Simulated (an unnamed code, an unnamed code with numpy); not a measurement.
# KCuBr2 (invented, alpha-NaFeO2 type): hot electrons and the phonons, part 2 of 3

Wanted: frequencies and pressure of KCuBr2 (invented, alpha-NaFeO2 type) with hot electrons and cold ions. The cell was relaxed beforehand at this level; its volume lies 11.0 % under that of the starting entry.

unnamed code; DFT PBEsol, scalar-relativistic, plane waves, PAW.

So far. Step 3 (Self-consistent run, smearing width 0.05 eV, width 0.05 …): At this level the gap is 1.21 eV on the k-mesh of the self-consistent run, which can miss the band edges. The relaxed cell has a = 4.066, c = 20.862 Å (conventional setting).

## 5. Self-consistent run, smearing width 0.3 eV, width 0.3 eV

The geometry of step 3 again, with the smearing width changed.

input.yaml

```yaml
crystal:
  lattice:
    - [2.0330952376, 1.1738082481, 6.9539372814]
    - [-2.0330952376, 1.1738082481, 6.9539372814]
    - [0.0, -2.3476160001, 6.9539373651]
  atoms:
    - { symbol: K, position: [1.0, 0.0, 0.0] }
    - { symbol: Cu, position: [0.5, 0.5, 0.5] }
    - { symbol: Br, position: [0.2305818577, 0.2305818577, 0.2305818577] }
    - { symbol: Br, position: [0.7694181423, 0.7694181423, 0.7694181423] }
kpoints:
  mp_grid: { grid: [9, 9, 9] }
hamiltonian:
  xc: pbesol
scf:
  occupations: { method: fermi_dirac, width: 0.3 }
  n_extra_bands: 10
output:
  forces: true
  stress: true
  eigenvalues: true
  populations: true
```

Command:

```bash
> dft run input.yaml --threads 4 --pin off --max-ram 8192MiB --backend cpu --events-out ev --progress --plain --runs-dir out
```

Numbers of over 12 decimals in the logs are rounded to 6 here.

The log of the run:

```text
[...]
Crystal: 4 atoms, lattice volume = 99.572 Å³
Basis set: ecut = 420 eV, 1955 PW (Γ), FFT grids on a1−a3, a2−a3, a3, exchange–correlation on 60×60×100 points (8 copies of the dense FFT grid, shifted against one another)
Bands: 31, of which v1, the nominal top of the filled ones, is band 21 counted from 1 (20 counted from 0)
Symmetry: 12 space group operations
[...]
k-point 2: bands = [... 17 lower, 5.3400, 5.4320, 5.8530, 6.0942, 8.9063, 10.3282, 10.5759, 11.9492, ... 6 higher]
  k-point 84: bands = [... 17 lower, 5.2555, 5.4073, 6.0245, 6.1647, 8.9294, 9.8764, 10.0926, 11.9355, ... 6 higher]
--- Löwdin populations: 4 sites ---
  site symbol       q [e]
     0      K      8.3216
     1     Cu     18.4968
     2     Br      7.4917
     3     Br      7.4917
  spilling = 0.004718 (of n_electrons = 42.000000)
[key lines of the parts left out:]
SCF converged after 8 iterations
Free energy (F): -13581.055533 eV
Fermi energy:    7.557905 eV
P = ⅓ Tr σ = 0.1479 GPa (1.479 kbar)
```

Elapsed: 4.4 s, on 4 threads of Arm Neoverse V1, shared host; peak memory 0.53 GiB; 17 s of CPU time.

Against step 3 (now smearing width 0.3 eV and width 0.3 eV), the free energy moves by -4.2 meV an atom and the pressure goes from 0.00 to 0.15 GPa.

## 6. Phonons, smearing width 0.3 eV, width 0.3 eV

Against step 4, at the same geometry, the smearing width changes.

input.yaml, as its differences from that of step 5:

```diff
@@ -18,5 +18,4 @@
 output:
-  forces: true
-  stress: true
   eigenvalues: true
-  populations: true
+phonons:
+  method: dfpt
```

The log of the run:

```text
[...]
Crystal: 4 atoms, lattice volume = 99.572 Å³
Basis set: ecut = 420 eV, 1955 PW (Γ), exchange–correlation on 100×100×100 points (8 copies of the dense FFT grid, shifted against one another)
Bands: 31, of which v1, the nominal top of the filled ones, is band 21 counted from 1 (20 counted from 0)
Symmetry: 12 space group operations
k-points: 205 of 729 (irreducible under 2 space group operations, time reversal used)
[...]
k-point 1: bands = [... 17 lower, 5.2583, 5.3927, 6.0294, 6.1205, 7.9759, 10.1028, 10.7571, 11.7735, ... 6 higher]
  k-point 2: bands = [... 17 lower, 5.3402, 5.4321, 5.8531, 6.0943, 8.9063, 10.3282, 10.5759, 11.9492, ... 6 higher]
  k-point 204: bands = [... 17 lower, 5.2556, 5.4075, 6.0246, 6.1648, 8.9294, 9.8764, 10.0926, 11.9355, ... 6 higher]
[...]
ASR residual: 4.688e-5 → 0.000e0 eV/Å²; symmetrization residual: 2.222e-5 eV/Å²
  ASR residual per site (eV/Å²): 4.69e-5 4.67e-6 2.64e-5 2.64e-5
[...]
[key lines of the parts left out:]
SCF converged after 13 iterations
Free energy (F): -13581.055533 eV
Fermi energy:    7.557987 eV
```

Wall time 3.1 min (4 threads); peak memory 2.2 GiB.

Against step 4 (now smearing width 0.3 eV and width 0.3 eV), the free energy moves by -4.2 meV an atom.

## 7. Ground state, smearing width 0.7 eV, width 0.7 eV

Against step 5, at the same geometry, the smearing width changes.

input.yaml, as its differences from that of step 6:

```diff
@@ -15,7 +15,8 @@
 scf:
-  occupations: { method: fermi_dirac, width: 0.3 }
+  occupations: { method: fermi_dirac, width: 0.7 }
   n_extra_bands: 10
 output:
+  forces: true
+  stress: true
   eigenvalues: true
-phonons:
-  method: dfpt
+  populations: true
```

Wider smearing eases the sum over k-points of a metal but moves the result away from its zero-temperature value.

The log of the run:

```text
[...]
Crystal: 4 atoms, lattice volume = 99.572 Å³
Basis set: ecut = 420 eV, 1955 PW (Γ), FFT grids on a1−a3, a2−a3, a3, exchange–correlation on 60×60×100 points (8 copies of the dense FFT grid, shifted against one another)
Bands: 31, of which v1, the nominal top of the filled ones, is band 21 counted from 1 (20 counted from 0)
Symmetry: 12 space group operations
[...]
k-point 2: bands = [... 17 lower, 4.6639, 4.7630, 5.2472, 5.5556, 8.8025, 10.2588, 10.5485, 11.9196, ... 6 higher]
  k-point 84: bands = [... 17 lower, 4.5777, 4.7634, 5.4609, 5.6194, 8.7722, 9.8375, 10.0810, 11.8634, ... 6 higher]
--- Löwdin populations: 4 sites ---
  site symbol       q [e]
     0      K      8.3479
     1     Cu     18.4385
     2     Br      7.4778
     3     Br      7.4778
  spilling = 0.006146 (of n_electrons = 42.000000)
[key lines of the parts left out:]
SCF converged after 8 iterations
Free energy (F): -13581.529617 eV
Fermi energy:    7.554537 eV
P = ⅓ Tr σ = 1.3964 GPa (13.964 kbar)
```

Elapsed: 4.7 s, on 4 threads; peak memory 0.53 GiB; 18 s of CPU time.

Against step 5 (now smearing width 0.7 eV and width 0.7 eV), the free energy moves by -118.5 meV an atom and the pressure goes from 0.15 to 1.40 GPa.

## 8. The series

This step: DFT PBEsol, scalar-relativistic, plane waves, PAW (unnamed code with numpy post-processing).

At the cell of the ground state; adiabatic phonons, no LO-TO term. Series, by row:

```csv
Fermi-Dirac width x as an electron temperature (eV),electron temperature (K),pressure change (GPa),gap between the band sets (eV),Fermi level - valence top (eV),largest force component (eV/Å),highest Γ mode (cm⁻¹),lowest optical Γ mode (cm⁻¹),lowest mode off Γ (cm⁻¹)
0.05,580,0,1.208,0.7025,1.00e-4,148.3,-13.3,-
0.3,3481,0.147,1.257,1.342,0.0012,148.5,8,-
0.7,8123,1.395,1.707,1.883,0.0648,-,-,-
```

## 9. Phonons, smearing width 0.7 eV, width 0.7 eV

A run of this session that gave no result, listed at the end.

This step: DFT PBEsol, scalar-relativistic, plane waves, PAW (unnamed code).

input.yaml, as its differences from that of step 7:

```diff
@@ -18,5 +18,4 @@
 output:
-  forces: true
-  stress: true
   eigenvalues: true
-  populations: true
+phonons:
+  method: dfpt
```

The log of the run:

```text
scf.n_extra_bands = 10 over 21 filled bands (N_el = 42.0): the run solves 31 bands
Engine: dft, aarch64-unknown-linux-gnu
Pseudopotentials: kind: paw
Pseudopotential: K, paw, valence charge 9, recommended cutoff 420 eV (normal), K.paw
Pseudopotential: Cu, paw, valence charge 19, recommended cutoff 420 eV (normal), Cu.paw
Pseudopotential: Br, paw, valence charge 7, recommended cutoff 420 eV (normal), Br.paw
Functional definition: PBEsol
  exchange = pbesol_x
  correlation = pbesol_c
Crystal: 4 atoms, lattice volume = 99.572 Å³
Basis set: ecut = 420 eV, 1955 PW (Γ), exchange–correlation on 100×100×100 points (8 copies of the dense FFT grid, shifted against one another)
Bands: 31, of which v1, the nominal top of the filled ones, is band 21 counted from 1 (20 counted from 0)
Symmetry: 12 space group operations
k-points: 205 of 729 (irreducible under 2 space group operations, time reversal used)
Non-local potential: K, projectors of the file, l = 0: 3, l = 1: 2, l = 2: 2
Non-local potential: Cu, projectors of the file, l = 0: 3, l = 1: 2, l = 2: 3, l = 3: 1
Non-local potential: Br, projectors of the file, l = 0: 2, l = 1: 2, l = 2: 2
PAW form: soft (Blöchl's): semilocal exchange-correlation on the pseudo side does not see the compensation charge
PAW frozen core: K, regenerated for the run's functional, and the local potential with it (the file was generated under x = pbe(κ = 0.804, μ = 0.219515), c = pbe(β = 0.066725))
PAW frozen core: Cu, regenerated for the run's functional, and the local potential with it (the file was generated under x = pbe(κ = 0.804, μ = 0.219515), c = pbe(β = 0.066725))
PAW frozen core: Br, regenerated for the run's functional, and the local potential with it (the file was generated under x = pbe(κ = 0.804, μ = 0.219515), c = pbe(β = 0.066725))
PAW one-centre angular grid: K, 110 points (default); XC on 64 Gauss nodes
PAW one-centre angular grid: Cu, 590 points (default); XC on 64 Gauss nodes
PAW one-centre angular grid: Br, 110 points (default); XC on 64 Gauss nodes
Initial density: superposition of atomic densities (neutral atoms: chi_scale 0, normalization atom), corrected by the library's trained network
Initial wavefunctions: pseudopotential atomic-orbital guess
Functional: x = pbesol(κ = 0.804, μ = 0.123457), c = pbesol(β = 0.046)
SCF iter   1: F=—  HF=-13581.684732 eV  |F-HF|=—  |Δ(HF+E_count)|=         —  Δρ=4.15e-2  dr2=1.28e0  ethr=1.77e-3  ⟨swp⟩=6.0  Hψ=29014  notcnv=0
preconditioner: auto → LDOS  [metal: Δε(μ)=0.000 eV  Ē_g=12.247 eV  σ=0.700 eV  W_gap=0.00  n_scr=28 (ndim 8)  ℏωp=21.1 eV  f_vac=0.062  D(μ)=1.10/eV (n_scr^D=2)  β→1.0]
SCF iter   2: F=—  HF=-13581.748506 eV  |F-HF|=—  |Δ(HF+E_count)|=   6.38e-2  Δρ=3.70e-2  dr2=6.83e-1  ethr=1.77e-3  ⟨swp⟩=2.0  Hψ=12310  notcnv=0
[...]
SCF iter   6: F=—  HF=-13581.529536 eV  |F-HF|=—  |Δ(HF+E_count)|=   1.98e-5  Δρ=1.85e-4  dr2=1.73e-5  ethr=5.07e-7  ⟨swp⟩=2.5  Hψ=9285  notcnv=0
SCF iter   7: F=—  HF=-13581.529543 eV  |F-HF|=—  |Δ(HF+E_count)|=   6.62e-6  Δρ=5.80e-5  dr2=2.33e-6  ethr=4.12e-8  ⟨swp⟩=2.1  Hψ=9513  notcnv=0
SCF iter   8: F=—  HF=-13581.529617 eV  |F-HF|=—  |Δ(HF+E_count)|=   7.47e-5  Δρ=9.25e-6  dr2=7.74e-8  ethr=5.54e-9  ⟨swp⟩=2.0  Hψ=7461  notcnv=0
SCF iter   9: F=—  HF=-13581.529617 eV  |F-HF|=—  |Δ(HF+E_count)|=   4.60e-9  Δρ=4.47e-6  dr2=1.71e-8  ethr=1.84e-10  ⟨swp⟩=2.1  Hψ=9559  notcnv=0
SCF iter  10: F=—  HF=-13581.529617 eV  |F-HF|=—  |Δ(HF+E_count)|=   1.72e-9  Δρ=3.61e-7  dr2=1.45e-10  ethr=4.06e-11  ⟨swp⟩=2.0  Hψ=7581  notcnv=0
SCF iter  11: F=-13581.529617 eV  HF=-13581.529617 eV  |F-HF|=0.00e0  |Δ(HF+E_count)|=    0.00e0  Δρ=1.01e-7  dr2=7.11e-12  ethr=1.00e-12  ⟨swp⟩=5.1  Hψ=34496  notcnv=0
WARN: the bands leave out some 3.127e-5 electrons a cell, over the threshold 1e-5 (by scf.eigensolver.empty_state_threshold): the first level above them, at 15.0684 eV, would hold 4.357e-5 of 2 at k-index 2, k = (0.0000, 0.0000, 0.2222) — raise scf.n_extra_bands (try 41 bands in all)
SCF 1 converged in 11 iterations: F = -13581.529617 eV  dr2 = 7.11e-12
[...]
Step failed. What follows is not a result of the run: it is the report of the last solve that finished, which converged after 11 SCF iterations.
Free energy (F): -13581.529617 eV
Harris-Foulkes:  -13581.529617 eV  (|F-HF|=0.00e0)
Internal energy: -13579.893562 eV  (E = F + TS)
E sigma→0 (E₀):  -13580.711590 eV
Entropy (-TS):   -1.636055 eV (-409.014 meV/atom)
Fermi energy:    7.554378 eV
--- Per-component energies (eV) ---
  E_band       = -631.097367
  E_kinetic    = 821.844644
  E_local      = -7400.225074  (includes V_loc(G=0)·N_el)
  E_nonlocal   = 561.044855
  E_hartree    = 3197.434237
  E_xc         = -743.483162
  E_vxc        = -484.118196  (∫ρ·V_xc dr)
  E_paw        = -6806.149090  (= ΣΔE_a)
  E_vpaw       = -524.512083  (= ΣTr[D̂ρ^β])
  E_aug_tail   = 0.000270  (compensation charges beyond the density's cutoff)
  E_ewald      = -3210.858871
  E_core_change = 0.498628  (= ΣΔE_core)
  E_smearing   = -1.636055  (= −TS)
  E_closure    = -0.000000  (closes the sum)
  Σ components = -13581.529617   (vs F -13581.529617, Δ=0.00e0)
--- Band table (eV; the first three rows and the last of 205) ---
  k-point 0: bands = [... 17 lower, 4.4975, 4.6747, 5.5973, 5.5973, 7.3791, 9.6804, 10.6965, 12.3436, ... 6 higher]
  k-point 1: bands = [... 17 lower, 4.5846, 4.7340, 5.4617, 5.5752, 7.8884, 10.0227, 10.7241, 11.7109, ... 6 higher]
  k-point 2: bands = [... 17 lower, 4.6636, 4.7628, 5.2469, 5.5554, 8.8024, 10.2587, 10.5484, 11.9196, ... 6 higher]
  k-point 204: bands = [... 17 lower, 4.5774, 4.7631, 5.4607, 5.6192, 8.7721, 9.8374, 10.0809, 11.8634, ... 6 higher]
End of that report.
Error: the smearing window of the DFPT response is not contained in the computed bands: every one of the 31 bands at (channel 0, k = (0, 0, 0); k in fractional coordinates), the highest at 13.8297 eV, sits below the window's edge ε_F + 11σ = 15.2544 eV — raise `scf.n_extra_bands` so the smearing tail is resolved (the edge, from the smearing's own ε_F + 10σ on, is sized on the computed levels, and can lie further out once there are more). An automatic count can also stay short for want of memory
```

Wall time 11 s (4 threads); peak memory 0.79 GiB.

The run ended with an error after its SCF cycle had converged; no result of it is taken.

## 10. Dispersion with thermal carriers, carrier screening no

A run of this session that gave no result, listed at the end.

input.yaml, the sections that differ from step 9:

```yaml
kpoints:
  mp_grid: { grid: [12, 12, 12] }
scf:
  occupations: { method: fermi_dirac, width: 0.45 }
  n_extra_bands: 10
phonons:
  method: dfpt
  qmesh: [2, 2, 2]
  temperatures: { t_max: 1000, t_step: 50 }
  qpath:
    path:
      - [[0.0, 0.0, 0.0], [0.5, 0.5, 0.5], [0.81433824, 0.18566176, 0.5]]
      - [[0.5, -0.18566176, 0.18566176], [0.5, 0.0, 0.0], [0.0, 0.0, 0.0], [0.34283088, -0.34283088, 0.0]]
      - [[0.65716912, 0.0, 0.34283088], [0.5, 0.0, 0.5], [0.0, 0.0, 0.0]]
    npoints: 10
# crystal, hamiltonian, output: as in step 9
```

The log of the run:

```text
Warning: phonons: the dynamical matrix that this run interpolates holds no multipole term above the dipole-dipole one, and a site of this crystal is no centre of inversion, so its interpolated transverse optical and acoustic branches and sound speeds can stay off near Gamma, and the density of states and the thermodynamics with them. What a run solves at a wave vector of phonons.qpoints, Gamma apart, where the deck admits one, is free of this, and under fd what a larger phonons.supercell samples
scf.n_extra_bands = 10 over 21 filled bands (N_el = 42.0): the run solves 31 bands
Engine: dft, aarch64-unknown-linux-gnu
Pseudopotentials: kind: paw
Pseudopotential: K, paw, valence charge 9, recommended cutoff 420 eV (normal), K.paw
Pseudopotential: Cu, paw, valence charge 19, recommended cutoff 420 eV (normal), Cu.paw
Pseudopotential: Br, paw, valence charge 7, recommended cutoff 420 eV (normal), Br.paw
Functional definition: PBEsol
  exchange = pbesol_x
  correlation = pbesol_c
Crystal: 4 atoms, lattice volume = 99.572 Å³
Basis set: ecut = 420 eV, 1955 PW (Γ), exchange–correlation on 100×100×100 points (8 copies of the dense FFT grid, shifted against one another)
Bands: 31, of which v1, the nominal top of the filled ones, is band 21 counted from 1 (20 counted from 0)
Symmetry: 12 space group operations
k-points: 189 of 1728
Non-local potential: K, projectors of the file, l = 0: 3, l = 1: 2, l = 2: 2
Non-local potential: Cu, projectors of the file, l = 0: 3, l = 1: 2, l = 2: 3, l = 3: 1
Non-local potential: Br, projectors of the file, l = 0: 2, l = 1: 2, l = 2: 2
PAW form: soft (Blöchl's): semilocal exchange-correlation on the pseudo side does not see the compensation charge
PAW frozen core: K, regenerated for the run's functional, and the local potential with it (the file was generated under x = pbe(κ = 0.804, μ = 0.219515), c = pbe(β = 0.066725))
PAW frozen core: Cu, regenerated for the run's functional, and the local potential with it (the file was generated under x = pbe(κ = 0.804, μ = 0.219515), c = pbe(β = 0.066725))
PAW frozen core: Br, regenerated for the run's functional, and the local potential with it (the file was generated under x = pbe(κ = 0.804, μ = 0.219515), c = pbe(β = 0.066725))
PAW one-centre angular grid: K, 110 points (default); XC on 64 Gauss nodes
PAW one-centre angular grid: Cu, 590 points (default); XC on 64 Gauss nodes
PAW one-centre angular grid: Br, 110 points (default); XC on 64 Gauss nodes
Initial density: superposition of atomic densities (neutral atoms: chi_scale 0, normalization atom), corrected by the library's trained network
Initial wavefunctions: pseudopotential atomic-orbital guess
Functional: x = pbesol(κ = 0.804, μ = 0.123457), c = pbesol(β = 0.046)
SCF iter   1: F=—  HF=-13581.166074 eV  |F-HF|=—  |Δ(HF+E_count)|=         —  Δρ=1.71e-2  dr2=1.83e-1  ethr=1.77e-3  ⟨swp⟩=6.2  Hψ=26625  notcnv=0
[...]
preconditioner: auto → Kerker (q_TF=auto, 2.363 Å⁻¹)  [metal: Δε(μ)=1.773 eV  Ē_g=12.516 eV  σ=0.450 eV  W_gap=0.50  n_scr=28 (ndim 8)  ℏωp=21.1 eV  f_vac=0.054  D(μ)=0.25/eV (n_scr^D=0)  β→0.5]
SCF iter   3: F=—  HF=-13581.137127 eV  |F-HF|=—  |Δ(HF+E_count)|=   1.11e-1  Δρ=3.23e-3  dr2=1.13e-2  ethr=4.36e-4  ⟨swp⟩=2.0  Hψ=9839  notcnv=0
SCF iter   4: F=—  HF=-13581.136093 eV  |F-HF|=—  |Δ(HF+E_count)|=   1.03e-3  Δρ=5.88e-4  dr2=2.22e-3  ethr=2.70e-5  ⟨swp⟩=1.2  Hψ=7431  notcnv=0
SCF iter   5: F=—  HF=-13581.135875 eV  |F-HF|=—  |Δ(HF+E_count)|=   2.18e-4  Δρ=1.23e-3  dr2=1.14e-3  ethr=5.29e-6  ⟨swp⟩=2.0  Hψ=7434  notcnv=0
SCF iter   6: F=—  HF=-13581.135748 eV  |F-HF|=—  |Δ(HF+E_count)|=   1.27e-4  Δρ=3.29e-4  dr2=1.83e-4  ethr=2.71e-6  ⟨swp⟩=2.0  Hψ=6636  notcnv=0
SCF iter   7: F=—  HF=-13581.135712 eV  |F-HF|=—  |Δ(HF+E_count)|=   3.65e-5  Δρ=1.00e-4  dr2=1.26e-5  ethr=4.35e-7  ⟨swp⟩=2.1  Hψ=7832  notcnv=0
SCF iter   8: F=—  HF=-13581.135707 eV  |F-HF|=—  |Δ(HF+E_count)|=   4.62e-6  Δρ=2.53e-5  dr2=1.13e-6  ethr=2.99e-8  ⟨swp⟩=2.1  Hψ=8317  notcnv=0
SCF iter   9: F=—  HF=-13581.135787 eV  |F-HF|=—  |Δ(HF+E_count)|=   8.03e-5  Δρ=8.13e-6  dr2=9.10e-8  ethr=2.69e-9  ⟨swp⟩=2.0  Hψ=8862  notcnv=0
SCF iter  10: F=—  HF=-13581.135787 eV  |F-HF|=—  |Δ(HF+E_count)|=   7.07e-8  Δρ=1.85e-6  dr2=6.02e-9  ethr=2.17e-10  ⟨swp⟩=2.0  Hψ=9519  notcnv=0
[...]
SCF 1 converged in 13 iterations: F = -13581.135787 eV  dr2 = 2.98e-12
[...]
eigensolver tolerance schedule: the retry pair's looser diagonalisation over-reported the residual by 243259.34 of it (diagonalisation noise at an unbounded share of the residual, at the tolerance the schedule requests for it); recorded, not acted on — ethr = c·dr2/N_el stays at c = 1.0e-1
[...]
SCF 2 converged in 5 iterations: F = -13581.135787 eV  dr2 = 1.21e-12
k-points: 476 of 1728 (irreducible under 2 space group operations, time reversal used)
[...]
SCF 3 converged in 9 iterations: F = -13581.038902 eV  dr2 = 7.18e-11
NSCF: frozen V_eff on 5 k-points
DFPT response loops at Γ: preconditioner auto → Resta (q_TF=auto, 2.363 Å⁻¹)  ε∞=7.1 (no band partly filled); β = 1.00, the filter's whole step (`scf.mixing.beta` (0.50) is not read by the response loops at its default; to damp them type it under 1.00, their step now; it binds the ground state too); Broyden in place of MSR1
NSCF: frozen V_eff on 189 k-points
WARN: eigensolver did not converge in 12 slots of this pass, the one above among them; of largest residual over every band (k=141): 1 band(s) unlocked (lowest unlocked band 30, counted from 0; max residual 3.60e-5 eV among the unlocked bands, 3.60e-5 eV over every band); of lowest unlocked band (k=6): band 30
NSCF: frozen V_eff on 476 k-points
DFPT response loops at q = (0, 0, 0) (fractional): preconditioner auto → Kerker (q_TF=auto, 2.363 Å⁻¹) (partly filled bands, converged f_vac=0.051); β = 1.00, the filter's whole step (`scf.mixing.beta` (0.50) is not read by the response loops under this deck's `scf.mixing.preconditioner`; to damp them name `kerker` or `kerker_dos`, under which they read `scf.mixing.beta`, and type it under 1.00, their step now; both keys bind the ground state too); Broyden in place of MSR1
NSCF: frozen V_eff on 952 k-points
DFPT response loops at q = (0, 0, -0.5) (fractional): mixed as the last ones told, above
NSCF: frozen V_eff on 1736 k-points
DFPT response loops at q = (0, -0.5, -0.5) (fractional): mixed as the last ones told, above
```

Elapsed: 33 min, on 4 threads; peak memory 5 GiB.

The run was cut off at the time limit after its SCF cycle had converged; no result of it is taken.

The program's message: “Warning: render”

(Continued in part 3 of 3.)

[Launcher and loader lines and one remark on files are left out of these logs.]

[Logs are printed without paths, hosts, clocks, repeated set-up lines and the standing remarks that a program may print on its own settings, such as how far it seeks lower states.]

[Hosts, paths, dates, database ids (printed as entryN), source tags and the programs' standing remarks are cut or masked in the printed files.]
